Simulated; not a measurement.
# A CdBr2/MgI2 heterostructure: alignment and tunnelling

Aim: the band alignment of CdBr2/MgI2 and what a thin layer of the second crystal passes. The lead is CdBr2 1T layers and the layer set into it MgI2 1T layers, on a common net of side 4.0 Å (+0.0 % and -3.9 % against typed lattice constants near PBE's). Layer spacings come from each crystal relaxed along the normal on that net, and the joins take the mean spacing. The first steps treat the bulk crystals alone.

Calculated with an electronic-structure code; PBE+D3(BJ) DFT, plane waves, PAW files, in the first sound run; inputs show where later runs differ.

Most raw output is cut from this account.

**1. Set-up**

Symmetry: P-3m1, No. 164, trigonal system. Conventional cell: a = 4.000 Å, b = 4.000 Å, c = 6.880 Å, α = 90.00°, β = 90.00°, γ = 120.00°. Nearest to I lie 3 Mg at 2.84 Å. Nearest to Mg lie 6 I at 2.84 Å. Farther neighbours and most contacts between anions are not listed.

**2. Relaxing along the normal, strain -0.0385, crystal MgI2 1T layers**

The crystal is held to the common net and relaxed along the normal.

input.yaml

```yaml
crystal:
  lattice:
    - [4.0, 0.0, 0.0]
    - [-2.0, 3.4641016151, 0.0]
    - [0.0, 0.0, 6.88]
  atoms:
    - { symbol: I, position: [0.3333333333, 0.6666666667, 0.0] }
    - { symbol: Mg, position: [0.0, 0.0, 0.2412790698] }
    - { symbol: I, position: [0.6666666667, 0.3333333333, 0.4825581395] }
kpoints:
  mp_grid: { grid: [8, 8, 4] }
scf:
  occupations: { method: fixed }
  max_iter: 120
hamiltonian:
  xc: pbe
  dispersion: d3bj
output: {}
relax:
  f_tol: 0.01
  max_steps: 40
  cell: { fix: [a, b, angles] }
```

On the command line:

```
$ dft run input.yaml --threads 4 --pin off --max-ram 8192MiB --backend cpu --events-out ev --progress --plain --runs-dir out
```

Wall time 4.9 s (4 threads of Intel Xeon 6975P-C (Granite Rapids), shared host); peak memory 0.47 GiB; 16 s of CPU time.

The steps of the relaxation:

```
step  energy less that of the first step (eV)  largest force component (eV/Å)  pressure (GPa)  volume (Å³)
   1                                   0.0000                          0.3664            2.55        95.33
   2                                   0.0065                          0.3999            0.56        94.93
   3                                  -0.0210                          0.0115            1.39        95.91
   4                                  -0.0211                          0.0014            1.39        96.09
  5*                                  -0.0211                          0.0014            1.39        96.09
```

Relaxation steps marked * repeat the geometry before them on a plane-wave basis chosen anew for their cell, so energy and pressure can jump there. Relaxation step 2 was tried and not accepted.

Forces are held to the 12 operations that the run works with; a distortion that breaks them can't arise in this run.

```
conventional cell, symmetrised  before  after  change
                         a (Å)   4.000  4.000  -0.0 %
                         b (Å)   4.000  4.000  -0.0 %
                         c (Å)   6.880  6.935  +0.8 %
              volume (Å³/atom)   31.78  32.03  +0.8 %
```

The atoms that moved most (Å, as changes of fractional coordinates times the final cell):

```
atom     dx     dy      dz  length
  I1  0.000  0.000  -0.047   0.047
  I3  0.000  0.000   0.047   0.047
```

The relaxed structure:

```xyz
3
Lattice="4.0000 0.0000 0.0000 -2.0000 3.4641 0.0000 0.0000 0.0000 6.9348" Properties=species:S:1:pos:R:3 pbc="T T T"
I     0.0000    2.3094   -0.0469
Mg    0.0000    0.0000    1.6732
I     2.0000    1.1547    3.3933
```

Numbers from this step:

- free energy: -16953.6733 eV
- Fermi energy: 5.830 eV
- pressure: 1.387 GPa

The relaxation ends with a largest force component of 0.0014 eV/Å.

**3. Band edges, strain -0.0385, crystal MgI2 1T layers**

This step: PBE DFT, plane waves, PAW files.

The band edges of this cell are searched, off the mesh as well.

input.yaml

```yaml
crystal:
  lattice:
    - [4.0, 0.0, 0.0]
    - [-2.0, 3.4641016151, 0.0]
    - [0.0, 0.0, 6.9348166245]
  atoms:
    - { symbol: I, position: [0.3333333333, 0.6666666667, -0.0067590823] }
    - { symbol: Mg, position: [0.0, 0.0, 0.2412790698] }
    - { symbol: I, position: [0.6666666667, 0.3333333333, 0.4893172218] }
kpoints:
  mp_grid: { grid: [8, 8, 4] }
  band_path: { path: [VBM, CBM], npoints: 24 }
scf:
  occupations: { method: fixed }
  max_iter: 120
hamiltonian:
  xc: pbe
output:
  eigenvalues: true
checkpoint:
  write: MgI2.run
  compress: false
  write_wavefunctions: false
```

It took 4.4 s on 4 threads; peak memory 0.43 GiB.

Numbers from this step:

```yaml
free_energy: -16952.6789 eV
fermi_energy: 5.829 eV
gap_on_the_k_mesh: 3.441 eV
gap_on_path: 3.395 eV, by band count; negative where bands overlap
edge_places_on_path: 0, 0.9091 1/A along the path
```

Electronic bands along the path, in eV, zero at the Fermi level (highest filled level under fixed occupations); v1 is the highest filled band, c1 the lowest empty one:

```
  point     v4     v3     v2     v1    c1    c2    c3    c4
    VBM  -0.37  -0.35   0.00   0.00  3.86  4.95  6.95  6.95
halfway  -1.79  -0.90  -0.66  -0.28  4.45  5.59  6.46  7.25
    CBM  -1.72  -1.28  -1.07  -0.73  3.39  4.95  5.54  5.99
```

The searched edges give 3.39 eV, under the 3.44 eV of the mesh, which misses an edge.

**4. Relaxing along the normal, strain 0, crystal CdBr2 1T layers**

This step: PBE+D3(BJ) DFT, plane waves, PAW files.

System of this step: CdBr2. The structure is trigonal, space group P-3m1 (No. 164). Conventional cell: a = 4.000 Å, b = 4.000 Å, c = 6.270 Å, α = 90.00°, β = 90.00°, γ = 120.00°. Br has 3 Cd at 2.78 Å nearest. Nearest to Cd lie 6 Br at 2.78 Å. Farther neighbours and most contacts between anions are not listed.

input.yaml

```yaml
crystal:
  lattice:
    - [4.0, 0.0, 0.0]
    - [-2.0, 3.4641016151, 0.0]
    - [0.0, 0.0, 6.27]
  atoms:
    - { symbol: Br, position: [0.3333333333, 0.6666666667, 0.0] }
    - { symbol: Cd, position: [0.0, 0.0, 0.2472089314] }
    - { symbol: Br, position: [0.6666666667, 0.3333333333, 0.4944178628] }
kpoints:
  mp_grid: { grid: [8, 8, 4] }
scf:
  occupations: { method: fixed }
  max_iter: 120
hamiltonian:
  xc: pbe
  dispersion: d3bj
output: {}
relax:
  f_tol: 0.01
  max_steps: 40
  cell: { fix: [a, b, angles] }
```

It took 3 s on 4 threads; peak memory 0.45 GiB; 9.5 s of CPU time.

Step by step:

```
step  energy less that of the first step (eV)  largest force component (eV/Å)  pressure (GPa)  volume (Å³)
   1                                   0.0000                          0.1528            0.55        86.88
   2                                   0.0015                          0.1771           -0.57        86.60
   3                                  -0.0038                          0.0018           -0.01        86.87
  4*                                  -0.0038                          0.0018           -0.01        86.87
```

Relaxation steps marked * repeat the geometry before them on a plane-wave basis chosen anew for their cell, so energy and pressure can jump there. Relaxation step 2 was tried and not accepted.

Forces are held to the 12 operations that the run works with; a distortion that breaks them can't arise in this run.

```
conventional cell, symmetrised  before  after  change
                         a (Å)   4.000  4.000  -0.0 %
                         b (Å)   4.000  4.000  -0.0 %
                         c (Å)   6.270  6.270  -0.0 %
              volume (Å³/atom)   28.96  28.96  -0.0 %
```

The atoms that moved most (Å, as changes of fractional coordinates times the final cell):

```
atom     dx     dy      dz  length
 Br1  0.000  0.000  -0.025   0.025
 Br3  0.000  0.000   0.025   0.025
```

Final coordinates:

```cif
data_structure
_symmetry_space_group_name_H-M 'P 1'
_symmetry_Int_Tables_number 1
_cell_length_a 4.0000
_cell_length_b 4.0000
_cell_length_c 6.2695
_cell_angle_alpha 90.000
_cell_angle_beta 90.000
_cell_angle_gamma 120.000
_cell_volume 86.87
loop_
_atom_site_label
_atom_site_type_symbol
_atom_site_fract_x
_atom_site_fract_y
_atom_site_fract_z
_atom_site_occupancy
Br1 Br 0.33333 0.66667 0.99596 1
Cd2 Cd 0.00000 0.00000 0.24721 1
Br3 Br 0.66667 0.33333 0.49846 1
```

This step gave:

| Item | Value |
| --- | --- |
| free energy | -13824.2491 eV |
| Fermi energy | 4.163 eV |
| pressure | -0.007533 GPa |

The relaxation ends with a largest force component of 0.0018 eV/Å.

**5. Band edges, strain 0, crystal CdBr2 1T layers**

This step: PBE DFT, plane waves, PAW files.

The band edges of the next crystal.

input.yaml

```yaml
crystal:
  lattice:
    - [4.0, 0.0, 0.0]
    - [-2.0, 3.4641016151, 0.0]
    - [0.0, 0.0, 6.2695442332]
  atoms:
    - { symbol: Br, position: [0.3333333333, 0.6666666667, -0.0040381244] }
    - { symbol: Cd, position: [0.0, 0.0, 0.2472089314] }
    - { symbol: Br, position: [0.6666666667, 0.3333333333, 0.4984559872] }
kpoints:
  mp_grid: { grid: [8, 8, 4] }
  band_path: { path: [VBM, CBM], npoints: 24 }
scf:
  occupations: { method: fixed }
  max_iter: 120
hamiltonian:
  xc: pbe
output:
  eigenvalues: true
checkpoint:
  write: CdBr2.run
  compress: false
  write_wavefunctions: false
```

The job ended after 3.3 s (4 threads; peak memory 0.41 GiB).

Numbers from this step:

```
free energy         : -13823.4224 eV
gap on the k-mesh   : 2.811 eV
gap on path         : 2.811 eV, by band count; negative where bands overlap
edge places on path : 0, 0.3350 1/A along the path
```

The electronic bands at the labelled points (eV, zero at the Fermi level (highest filled level under fixed occupations); v1 is the highest filled band, c1 the lowest empty one):

```
  point     v4     v3     v2     v1    c1    c2    c3
    VBM  -0.65  -0.55  -0.30   0.00  3.81  5.79  7.72
halfway  -0.52  -0.33  -0.17  -0.06  3.15  5.54  8.05
    CBM  -0.42  -0.14  -0.14  -0.12  2.81  5.43  8.22
```

The searched edges give 2.81 eV, as on the mesh.

**6. Transmission through the layer, stack CdBr2 12 / MgI2 3, barrier thickness 6.75 Å**

This step: PBE DFT, plane waves, PAW files; ballistic transmission by layer matching, the first crystal as both leads.

System of this step: CdBr2 (12) / MgI2 (3). The cell holds 15 atoms: 8 Br, 4 Cd, 2 I and 1 Mg. Cell: a = 4.000 Å, b = 4.000 Å, c = 32.013 Å, α = 90.0°, β = 90.0°, γ = 120.0°. Regions: 0: CdBr2, 12 atoms (8 Br and 4 Cd); 1: MgI2, 3 atoms (2 I and 1 Mg). The structure's axis is c.

The layer is set into the first crystal, whose middle serves as both leads. T(E) is solved over a window about the lead's gap, at the wavevectors (0, 0) and (0, 0.1042).

input.yaml

```yaml
crystal:
  lattice:
    - [4.0, 0.0, 0.0]
    - [-2.0, 3.4641016151, 0.0]
    - [0.0, 0.0, 32.0129935573]
  atoms:
    - { symbol: Br, position: [0.3333333333, 0.6666666667, 0.0] }
    - { symbol: Cd, position: [0.0, 0.0, 0.0492051619] }
    - { symbol: Br, position: [0.6666666667, 0.3333333333, 0.0984103237] }
    - { symbol: Br, position: [0.3333333333, 0.6666666667, 0.1958437352] }
    - { symbol: Cd, position: [0.0, 0.0, 0.2450488971] }
    - { symbol: Br, position: [0.6666666667, 0.3333333333, 0.2942540589] }
    - { symbol: Br, position: [0.3333333333, 0.6666666667, 0.3916874704] }
    - { symbol: Cd, position: [0.0, 0.0, 0.4408926323] }
    - { symbol: Br, position: [0.6666666667, 0.3333333333, 0.4900977941] }
    - { symbol: Br, position: [0.3333333333, 0.6666666667, 0.5875312056] }
    - { symbol: Cd, position: [0.0, 0.0, 0.6367363675] }
    - { symbol: Br, position: [0.6666666667, 0.3333333333, 0.6859415293] }
    - { symbol: I, position: [0.3333333333, 0.6666666667, 0.7892394853] }
    - { symbol: Mg, position: [0.0, 0.0, 0.8429707647] }
    - { symbol: I, position: [0.6666666667, 0.3333333333, 0.896702044] }
kpoints:
  mp_grid: { grid: [8, 8, 1] }
scf:
  occupations: { method: fixed }
  max_iter: 120
hamiltonian:
  xc: pbe
output:
  eigenvalues: true
  transmission:
    leads: [[4, 7]]
    kpoints: [[0.0, 0.0], [0.0, 0.1042]]
    e_range: [-1.5, 4.8]
    de: 0.08
  write_potential: true
  write_density: true
  volumetric_format: npy
```

Elapsed: 19 s, on 4 threads; peak memory 1.4 GiB.

Numbers from this step:

| Item | Value |
| --- | --- |
| free energy | -72246.3690 eV |
| Fermi energy | 5.361 eV |
| gap on the k-mesh | 1.832 eV |
| potential step in the lower lead | 11.5 meV |
| slowest decay in the lead, at its filling level | 0.2038 Å⁻¹ |

One spin. The transmission, mean over the listed wavevectors by energy, zero at the highest filled level on the SCF mesh:

energy (eV), transmission, mean over the listed wavevectors and a bar:
```
  -1.5000      0.594 ##############################
  -1.2600      0.201 ##########
  -1.0200      0.000 
  -0.7800      0.000 
  -0.4600      0.000 
  -0.2200      0.000 
   0.0200      0.000 
   0.2600      0.000 
   0.5000      0.000 
   0.7400      0.000 
   0.9800      0.000 
   1.2200      0.000 
   1.4600      0.000 
   1.7800      0.015 #
   2.0200      0.061 ###
   2.2600      0.095 #####
   2.5000      0.116 ######
   2.7400      0.090 #####
   2.9800      0.017 #
   3.2200      0.000 
   3.4600      0.000 
   3.7800      0.000 
   4.0200      0.000 
   4.2600      0.182 #########
   4.5000      0.000
```

Lower lead, k parallel (0, 0); values up to 1.5 1/Å, a degenerate pair printed once or twice; energies at which all values exceed this have no row. Im kz of the slowest decaying states against energy, zero at the highest filled level on the SCF mesh:

```
energy (eV)  decay 1 (Å⁻¹)  decay 2 (Å⁻¹)  decay 3 (Å⁻¹)  decay 4 (Å⁻¹)
     -1.500           1.16           1.46              -              -
     -1.020          0.110          0.230           1.12           1.45
     -0.460          0.197          0.582           1.07           1.43
      0.020          0.222          0.688           1.03           1.42
      0.500          0.222          0.747          0.980           1.38
      0.980          0.198          0.782          0.932           1.32
      1.460          0.133          0.801          0.881           1.27
      2.020          0.810          0.816           1.21           1.40
      2.500          0.754          0.807           1.16           1.41
      2.980        0.00543          0.683          0.798           1.11
      3.460          0.166          0.598          0.782           1.06
      4.020          0.175          0.450          0.754          0.996
      4.500          0.268          0.721          0.944           1.40
```

Lower lead, k parallel (0, 0.1042); values up to 1.5 1/Å, a degenerate pair printed once or twice; energies at which all values exceed this have no row. The Im kz of the slowest decaying states by energy, zero at the highest filled level on the SCF mesh:

```
energy (eV)  decay 1 (Å⁻¹)  decay 2 (Å⁻¹)  decay 3 (Å⁻¹)  decay 4 (Å⁻¹)
    -1.5000         0.0971          0.170           1.19           1.45
    -1.2600         0.0706          0.216           1.17           1.44
    -1.0200          0.108          0.209          0.392           1.15
    -0.7800          0.184          0.420          0.486           1.13
    -0.4600          0.234          0.550          0.567           1.11
    -0.2200          0.256          0.609          0.611           1.09
     0.0200          0.270          0.641          0.656           1.07
     0.2600          0.278          0.665          0.691           1.05
     0.5000          0.280          0.683          0.718           1.03
     0.7400          0.277          0.696          0.739           1.01
     0.9800          0.269          0.706          0.754          0.988
     1.2200          0.255          0.712          0.766          0.966
     1.4600          0.233          0.715          0.774          0.942
     1.7800          0.186          0.715          0.781          0.910
     2.0200          0.123          0.713          0.783          0.884
     2.2600          0.709          0.782          0.856           1.16
     2.5000          0.703          0.779          0.827           1.14
     2.7400          0.696          0.775          0.796           1.11
     2.9800          0.688          0.763          0.768           1.09
     3.2200          0.121          0.678          0.728          0.760
     3.4600          0.186          0.667          0.689          0.749
     3.7800          0.229          0.631          0.652          0.733
     4.0200          0.243          0.580          0.639          0.719
     4.2600          0.238          0.519          0.625          0.703
     4.5000          0.199          0.436          0.610          0.685
```

At the listed wavevectors the lead's channels close after -1.10 eV and open again at +1.78 eV (grid energies). At +1.98 eV, 0.2 eV over the upper of these grid energies, the mean transmission is 0.055, and at -1.30 eV it is 0.26. In the worse lead the potential repeats within 12 meV, which the program lets pass.

[end of part 1 of 2]

[Logs are printed without paths, hosts, clocks, repeated set-up lines and the standing remarks that a program may print on its own settings, such as how far it seeks lower states.]

[Hosts, paths, dates, database ids (printed as entryN), source tags and the programs' standing remarks are cut or masked in the printed files.]
